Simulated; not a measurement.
# Y on Pd(111): change of the work function

How does one ordered layer of Y (fcc site) change the work function of Pd(111), and what dipole does each adsorbate carry?

Main program and level: unnamed code; plane-wave DFT, PBE, built-in PAW, in the first sound run; inputs show where later runs differ.

Report form: the programs' logs are mostly left out.

### 1. Starting point

The cell holds 4 atoms: 4 Pd. Its edges and angles: a = 2.751 Å, b = 2.751 Å, c = 24.738 Å, α = 90.0°, β = 90.0°, γ = 60.0°. Vacuum lies along c.

### 2. The clean slab

The bare slab comes first, as the zero from which every change is counted. The two lowest layers are held at bulk places and the upper ones relax. The dipole correction removes the false field that a one-sided slab makes across the periodic vacuum, so each face gets a flat vacuum level of its own.

The input, input.yaml:

```yaml
crystal:
  lattice:
    - [2.7506453788, 0.0, 0.0]
    - [1.3753226894, 2.3821287749, 0.0]
    - [0.0, 0.0, 24.7376776414]
  atoms:
    - { symbol: Pd, position: [0.0, 0.0, 0.3638174986] }
    - { symbol: Pd, position: [0.3333333333, 0.3333333333, 0.4546058329] }
    - { symbol: Pd, position: [0.6666666667, 0.6666666667, 0.5453941671] }
    - { symbol: Pd, position: [0.0, 0.0, 0.6361825014] }
kpoints:
  mp_grid: { grid: [12, 12, 1] }
hamiltonian:
  xc: pbe
scf:
  occupations: { method: fermi_dirac, width: 0.1 }
  convergence: { dr2_threshold: 1.0e-08 }
efield:
  axis: 3
  dipole_correction: true
  ramp_position: 0.97
  ramp_width: 0.06
relax:
  f_tol: 0.02
  max_steps: 60
  constraints: [{ sites: [0, 1] }]
output:
  write_potential: true
  write_density: true
  volumetric_format: npy
```

The run is started by

```console
> dft run input.yaml --threads 4 --pin off --max-ram 6144MiB --backend cpu --events-out ev --progress --plain --runs-dir out
```

Run time: 8.7 s. Hardware: 4 threads of Arm Neoverse V2, shared host; peak memory 0.48 GiB; 33 s of CPU time.

Relaxation path:

```
step  energy less that of the first step (eV)  largest force component (eV/Å)
   1                                   0.0000                          0.3166
   2                                  -0.0129                          0.1195
   3                                  -0.0149                          0.0100
```

The run keeps the 6 symmetry operations that it works with, so distortions that break them were not tested.

The atoms that moved most (Å):

```
atom     dx     dy     dz  length
 Pd4  0.000  0.000  0.106   0.106
 Pd3  0.000  0.000  0.048   0.048
```

Final coordinates:

```cif
data_structure
_symmetry_space_group_name_H-M 'P 1'
_symmetry_Int_Tables_number 1
_cell_length_a 2.7506
_cell_length_b 2.7506
_cell_length_c 24.7377
_cell_angle_alpha 90.000
_cell_angle_beta 90.000
_cell_angle_gamma 60.000
_cell_volume 162.09
loop_
_atom_site_label
_atom_site_type_symbol
_atom_site_fract_x
_atom_site_fract_y
_atom_site_fract_z
_atom_site_occupancy
Pd1 Pd 0.00000 0.00000 0.36382 1
Pd2 Pd 0.33333 0.33333 0.45461 1
Pd3 Pd 0.66667 0.66667 0.54734 1
Pd4 Pd 0.00000 0.00000 0.64047 1
```

This step gave:

```
energy at zero smearing   : -27890.2994 eV
work function, upper face : 5.268 eV
dipole along the normal   : -7.03e-4 e·Å
```

Running mean over 2.246 Å of the planar mean; the ramp of the sawtooth is left out. Table of electron's electrostatic potential energy less the Fermi level by z:

z (Å), electron's electrostatic potential energy less the Fermi level (eV) and a bar from the least value:
```
        4       5.25 ##############################
        5       5.25 ##############################
        6       5.19 ##############################
        7       4.40 ############################
        8      -3.11 ############
        9      -8.25 #
       10      -8.48 
       11      -8.56 
       12      -8.24 #
       13      -8.35 
       14      -8.28 #
       15      -7.94 #
       16      -8.01 #
       17      -1.45 ###############
       18       4.73 #############################
       19       5.23 ##############################
       20       5.27 ##############################
       21       5.27 ##############################
```

The relaxation took 3 steps and lowered the energy by 0.015 eV; the largest force on the free atoms ends at 0.010 eV/Å.

The work function of the upper face is 5.27 eV.

### 3. The covered slab

System of this step: YPd16 (Y/Pd(111)). The cell holds 17 atoms: 16 Pd and 1 Y. Its edges and angles: a = 5.501 Å, b = 5.501 Å, c = 27.911 Å, α = 90.0°, β = 90.0°, γ = 60.0°. Vacuum lies along c.

The clean slab as it ended is repeated in the plane and the adsorbate is set on one face; the cell's size fixes the coverage, and the k-mesh shrinks with it to keep the sampling density about even. Adsorbate and upper layers relax, since the dipole depends on the height.

The input, input.yaml:

```yaml
crystal:
  lattice:
    - [5.5012907577, 0.0, 0.0]
    - [2.7506453788, 4.7642575497, 0.0]
    - [0.0, 0.0, 27.9114458121]
  atoms:
    - { symbol: Pd, position: [0.0, 0.0, 0.3224483626] }
    - { symbol: Pd, position: [0.1666666667, 0.1666666667, 0.4029132931] }
    - { symbol: Pd, position: [0.3333333333, 0.3333333333, 0.4851015181] }
    - { symbol: Pd, position: [0.0, 0.0, 0.5676388236] }
    - { symbol: Pd, position: [0.0, 0.5, 0.3224483626] }
    - { symbol: Pd, position: [0.1666666667, 0.6666666667, 0.4029132931] }
    - { symbol: Pd, position: [0.3333333333, 0.8333333333, 0.4851015181] }
    - { symbol: Pd, position: [0.0, 0.5, 0.5676388236] }
    - { symbol: Pd, position: [0.5, 0.0, 0.3224483626] }
    - { symbol: Pd, position: [0.6666666667, 0.1666666667, 0.4029132931] }
    - { symbol: Pd, position: [0.8333333333, 0.3333333333, 0.4851015181] }
    - { symbol: Pd, position: [0.5, 0.0, 0.5676388236] }
    - { symbol: Pd, position: [0.5, 0.5, 0.3224483626] }
    - { symbol: Pd, position: [0.6666666667, 0.6666666667, 0.4029132931] }
    - { symbol: Pd, position: [0.8333333333, 0.8333333333, 0.4851015181] }
    - { symbol: Pd, position: [0.5, 0.5, 0.5676388236] }
    - { symbol: "Y", position: [0.1666666667, 0.1666666667, 0.6775516374] }
kpoints:
  mp_grid: { grid: [6, 6, 1] }
hamiltonian:
  xc: pbe
scf:
  occupations: { method: fermi_dirac, width: 0.1 }
  convergence: { dr2_threshold: 1.0e-08 }
efield:
  axis: 3
  dipole_correction: true
  ramp_position: 0.97
  ramp_width: 0.06
relax:
  f_tol: 0.02
  max_steps: 60
  constraints: [{ sites: [0, 1, 4, 5, 8, 9, 12, 13] }]
output:
  bader: true
  dos: { projected: true, e_range: [-8, 4] }
  write_potential: true
  write_density: true
  volumetric_format: npy
  elf: true
```

Run time: 4 min. Hardware: 4 threads; peak memory 3.1 GiB.

The steps of the relaxation:

```
step  energy less that of the first step (eV)  largest force component (eV/Å)
   1                                   0.0000                          2.7414
   2                                  -0.7094                          3.0882
   3                                  -1.4536                          3.1474
   4                                  -2.1083                          2.6185
   5                                  -2.5366                          1.2159
   6                                  -2.6993                          0.7788
   7                                  -2.7600                          0.0746
   8                                  -2.7619                          0.0158
```

The run keeps the 6 symmetry operations that it works with, so distortions that break them were not tested.

The atoms that moved most (Å):

```
atom      dx      dy      dz  length
 Y17   0.000   0.000  -1.050   1.050
Pd16   0.000   0.000   0.334   0.334
 Pd4  -0.031  -0.018   0.030   0.047
 Pd8   0.000   0.036   0.030   0.047
Pd12   0.031  -0.018   0.030   0.047
Pd11  -0.011   0.007   0.035   0.037
 Pd7   0.000  -0.013   0.035   0.037
 Pd3   0.011   0.007   0.035   0.037
```

The relaxed structure:

```
Pd Y
1.0
     5.50129    0.00000    0.00000
     2.75065    4.76426    0.00000
     0.00000    0.00000   27.91145
Pd Y
16 1
Cartesian
  0.0000 0.0000 9.0000
  1.3753 0.7940 11.2459
  2.7620 1.5946 13.5749
  -0.0313 -0.0181 15.8739
  1.3753 2.3821 9.0000
  2.7506 3.1762 11.2459
  4.1260 3.9571 13.5749
  1.3753 2.4183 15.8739
  2.7506 0.0000 9.0000
  4.1260 0.7940 11.2459
  5.4900 1.5946 13.5749
  2.7820 -0.0181 15.8739
  4.1260 2.3821 9.0000
  5.5013 3.1762 11.2459
  6.8766 3.9702 13.5089
  4.1260 2.3821 16.1774
  1.3753 0.7940 17.8611
```

This step gave:

| Quantity | Value |
| --- | --- |
| energy at zero smearing | -115411.8190 eV |
| work function, upper face | 2.341 eV |
| work function, lower face | 5.228 eV |
| dipole along the normal | 0.4181 e·Å |
| step between the vacuum levels | -2.886 eV |

Running mean over 2.246 Å of the planar mean; the ramp of the sawtooth is left out. Table of electron's electrostatic potential energy less the Fermi level by z:

```
z (Å)  electron's electrostatic potential energy less the Fermi level (eV)
    4                                                                 5.23
    5                                                                 5.22
    6                                                                 5.17
    7                                                                 4.37
    8                                                                -3.13
    9                                                                -8.26
   10                                                                -8.48
   11                                                                -8.54
   12                                                                -8.08
   13                                                                -8.20
   14                                                                -8.15
   15                                                                -7.27
   16                                                                -8.75
   17                                                                -6.34
   18                                                                -1.85
   19                                                               -0.126
   20                                                                 1.82
   21                                                                 2.24
   22                                                                 2.32
   23                                                                 2.34
   24                                                                 2.34
```

The density of states has structure finer than the step of the table below, so its rows give means over 0.25 eV, whole bins alone (the curve runs from -8 to 1.98 eV). Peaks (eV: height): -3.310: 56.0, -2.680: 59.4, -2.320: 50.4, -2.200: 61.7, -1.680: 46.6, -1.020: 51.1, -0.240: 62.7.

The density of states by energy, zero at the Fermi level; means over each step:

```
energy (eV)  density of states (states/eV a cell)
      -6.75                                     0
      -6.50                                 0.497
      -6.25                                 0.981
      -6.00                                  1.07
      -5.75                                  1.18
      -5.50                                  2.29
      -5.25                                  3.40
      -5.00                                  6.87
      -4.75                                  19.5
      -4.50                                  30.3
      -4.25                                  37.3
      -4.00                                  29.3
      -3.75                                  28.2
      -3.50                                  22.1
      -3.25                                  28.5
      -3.00                                  32.4
      -2.75                                  36.9
      -2.50                                  37.8
      -2.25                                  43.2
      -2.00                                  32.1
      -1.75                                  31.3
      -1.50                                  29.5
      -1.25                                  33.2
      -1.00                                  40.4
      -0.75                                  31.5
      -0.50                                  29.5
      -0.25                                  41.8
       0.00                                  28.2
       0.25                                  9.59
       0.50                                  4.62
       0.75                                  7.47
       1.00                                  9.39
       1.25                                  6.88
       1.50                                  8.23
       1.75                                  7.45
```

Projected DOS per atom over height of the atomic layer and energy from the Fermi level. Layers: Pd4 Pd4 Pd4 Pd4 Y from below.

Ten even steps from '_' (0.00 states/eV) to '@' (4.25 states/eV), each cell a mean:
```
________@@
________++
________--
________..
++++==::..
++====--..
++--++++..
==--++==..
++----==..
**++++++..
==++==++::
::--==++..
------==__
--**====__
..====--..
__________
__________
__________
__________
__________
__________
__________
```
Columns: height of the atomic layer (Å) from 9 to 17.9 (not evenly spaced); rows upwards: energy from the Fermi level (eV) from -7.96 to 1.95.

ELF in the ca plane at fractional y = 0.167, with atoms of Pd and Y within 0.2 Å of it. It is the smooth field of the valence electrons, not physical close to the nuclei.

Ten even steps from '0' (0.00) to '9' (0.83), each cell a mean:
```
44222222222344322344432122111122211000000000
44222222222344322244433210001122110000000000
32222444322233222233323321111111000000000000
22224656422222211222222222111110000000000000
22225535522222211222222222111100000000000000
22225645522222211222222222111100000000000000
22223565322222222222222322111111000000000000
43222232222344322234333321011111100000000000
54222222222354322344433211001122210000000000
43222333222344322233332355411123221000000000
22223555322222222222323899841123321100000000
22225645522222211222326988972123332100000000
22225535522222211222326977972123332100000000
22224656422222211222325999961123321100000000
32222444222233222223332588731123321000000000
```
Columns run along c (16.0 Å, from fractional 0.32 to 0.90 of the cell), rows up along a (5.5 Å). Atoms in or near the plane, at fractional coordinates: Pd at (0.40, 0.17), Pd at (0.40, 0.67), Y at (0.64, 0.17).

Valence density in the ca plane at fractional y = 0.167, with atoms of Pd and Y within 0.2 Å of it. It is the smooth field of the valence electrons, not physical close to the nuclei.

Ten steps, logarithmic in the rise over the least value, from '0' (0 e/Å³) to '9' (13 e/Å³), each cell a mean:
```
54322222212455422355432221100000000000000000
54322232222455422355431110000000000000000000
43223565322344322234321100000000000000000000
22225898532222211122211000000000000000000000
22236999732222111122211000000000000000000000
22236999632222111122211000000000000000000000
33224677422233211233321000000000000000000000
54222343222344322345421100000000000000000000
64322222212455422355432111000000000000000000
54222343222344322344432333210000000000000000
32224677422233211223323566420000000000000000
22236999632222111122224677631000000000000000
22236999732122111112224677631000000000000000
22225898532222211222224666531000000000000000
43223555322333322234323444310000000000000000
```
Columns run along c (16.0 Å, from fractional 0.32 to 0.90 of the cell), rows up along a (5.5 Å). Atoms in or near the plane, at fractional coordinates: Pd at (0.40, 0.17), Pd at (0.40, 0.67), Y at (0.64, 0.17).

Electrostatic potential energy in the ca plane at fractional y = 0.167, with atoms of Pd and Y within 0.2 Å of it. With pseudopotentials it is smooth inside the atoms' cores, unlike the true potential.

Ten even steps from '0' (-47 eV) to '9' (8 eV), each cell a mean:
```
56899989999755799865788888889999999999999999
56899989999755799865789999999999999999999999
78998656899877899987899999999999999999999999
99985101589999999999999999999999999999999999
99984000389999999999999999999999999999999999
99984000489999999999999999999999999999999999
88997323799988999988899999999999999999999999
57899878999866899866799999999999999999999999
46899999999755799865689988899999999999999999
67899878999866899876788766789999999999999999
88997323699988999988886311478999999999999999
99984000489999999999984000168999999999999999
99984000389999999999983000158999999999999999
89986101589999999999985100268999999999999999
78998656899877899987887534688999999999999999
```
Columns run along c (16.0 Å, from fractional 0.32 to 0.90 of the cell; values clipped at the 3rd and 97th percentile), rows up along a (5.5 Å). Atoms in or near the plane, at fractional coordinates: Pd at (0.40, 0.17), Pd at (0.40, 0.67), Y at (0.64, 0.17).

The relaxation took 8 steps and lowered the energy by 2.8 eV; the largest force on the free atoms ends at 0.016 eV/Å.

By hand: a sheet of dipoles makes a step −p/(ε₀A) in the electron's potential. With e/ε₀ = 180.95 V·Å, p = 0.4181 e·Å and A = 26.21 Å², that is −180.95 × (0.4181) / 26.21 = -2.886 eV, and the two vacuum levels of the run differ by -2.886 eV.

The covered face has 2.34 eV, -2.93 eV against the clean one; the bare back face has moved by -0.02 eV, a measure of how thin the slab is.

### 4. Work function against coverage

This step: plane-wave DFT, PBE, built-in PAW; work function against coverage.

The runs are now put side by side.

This step gave:

* work function of the clean face: 5.268 eV
* largest change of the work function: -2.927 eV

Work function of the covered face against coverage:

```
coverage (adsorbates/nm²)  work function of the covered face (eV)
                     0.00                                    5.27
                     3.82                                    2.34
```

The dipole per adsorbate comes from the change of the cell's dipole. Coverage, by row:

```
coverage (1/nm²)  coverage (ML)  work function (eV)  change (eV)  dipole per adsorbate, positive end outwards (debye)  mean height of the added atoms over the highest substrate atom (Å)
           3.815           0.25               2.341       -2.927                                                2.022                                                               1.684
```

### 5. The slab at 0.25 ML, atoms frozen

This step: plane-wave DFT, PBE, built-in PAW.

To see where the charge goes, the covered slab, the bare substrate and the adsorbate layer are each run at the same frozen positions and on the same grid.

The input, input.yaml:

```yaml
crystal:
  lattice:
    - [5.5012907577, 0.0, 0.0]
    - [2.7506453788, 4.7642575498, 0.0]
    - [0.0, 0.0, 27.9114458121]
  atoms:
    - { symbol: Pd, position: [0.0, 0.0, 0.3224483626] }
    - { symbol: Pd, position: [0.1666666667, 0.1666666667, 0.4029132931] }
    - { symbol: Pd, position: [0.3347045894, 0.3347045894, 0.4863556956] }
    - { symbol: Pd, position: [-0.0037969633, -0.0037969633, 0.5687231715] }
    - { symbol: Pd, position: [0.0, 0.5, 0.3224483626] }
    - { symbol: Pd, position: [0.1666666667, 0.6666666667, 0.4029132931] }
    - { symbol: Pd, position: [0.3347045894, 0.8305908213, 0.4863556956] }
    - { symbol: Pd, position: [-0.0037969633, 0.5075939265, 0.5687231715] }
    - { symbol: Pd, position: [0.5, 0.0, 0.3224483626] }
    - { symbol: Pd, position: [0.6666666667, 0.1666666667, 0.4029132931] }
    - { symbol: Pd, position: [0.8305908213, 0.3347045894, 0.4863556956] }
    - { symbol: Pd, position: [0.5075939265, -0.0037969633, 0.5687231715] }
    - { symbol: Pd, position: [0.5, 0.5, 0.3224483626] }
    - { symbol: Pd, position: [0.6666666667, 0.6666666667, 0.4029132931] }
    - { symbol: Pd, position: [0.8333333333, 0.8333333333, 0.4839920318] }
    - { symbol: Pd, position: [0.5, 0.5, 0.579596712] }
    - { symbol: "Y", position: [0.1666666667, 0.1666666667, 0.6399216202] }
kpoints:
  mp_grid: { grid: [6, 6, 1] }
hamiltonian:
  xc: pbe
scf:
  occupations: { method: fermi_dirac, width: 0.1 }
  convergence: { dr2_threshold: 1.0e-08 }
efield:
  axis: 3
  dipole_correction: true
  ramp_position: 0.97
  ramp_width: 0.06
output:
  write_potential: true
  write_density: true
  volumetric_format: npy
```

The job ended after 35 s (4 threads; peak memory 2.9 GiB; 2.3 min of CPU time).

Numbers from this step:

```yaml
energy_at_zero_smearing: -115411.8191 eV
dipole_along_the_normal: 0.4180 e·Å
```

The work function of the upper face is 2.34 eV.

### 6. The substrate of the 0.25 ML cell alone

System of this step: Y/Pd(111), substrate alone, atoms held. The cell holds 16 atoms: 16 Pd. Cell: a = 5.501 Å, b = 5.501 Å, c = 27.911 Å, α = 90.0°, β = 90.0°, γ = 60.0°. Vacuum lies along c.

The second part, atoms unmoved.

input.yaml: that of step 5 with these lines changed.

```diff
@@ -22,3 +22,2 @@
     - { symbol: Pd, position: [0.5, 0.5, 0.579596712] }
-    - { symbol: "Y", position: [0.1666666667, 0.1666666667, 0.6399216202] }
 kpoints:
```

It took 31 s on 4 threads; peak memory 2.7 GiB; 2 min of CPU time.

This step gave:

```yaml
energy_at_zero_smearing: -111561.0209 eV
work_function_upper_face: 5.285 eV
work_function_lower_face: 5.245 eV
dipole_along_the_normal: -0.005704 e·Å
step_between_the_vacuum_levels: 0.03938 eV
```

The work function of the upper face is 5.28 eV.

(Continued in part 2 of 2.)

[Logs are printed without paths, hosts, clocks, repeated set-up lines and the standing remarks that a program may print on its own settings, such as how far it seeks lower states.]

[Hosts, paths, dates, database ids (printed as entryN), source tags and the programs' standing remarks are cut or masked in the printed files.]

[Maps of the electrostatic potential energy from the program leave out the sawtooth potential of an applied field or a dipole correction, so their vacuum need not be flat; planar profiles and work functions include it.]

[The density of states shown here was stored with 400 of the rows of the run's finer table, so its peaks can read low, often by over a quarter, or be missed, and its means over a window can be off by a tenth or more.]
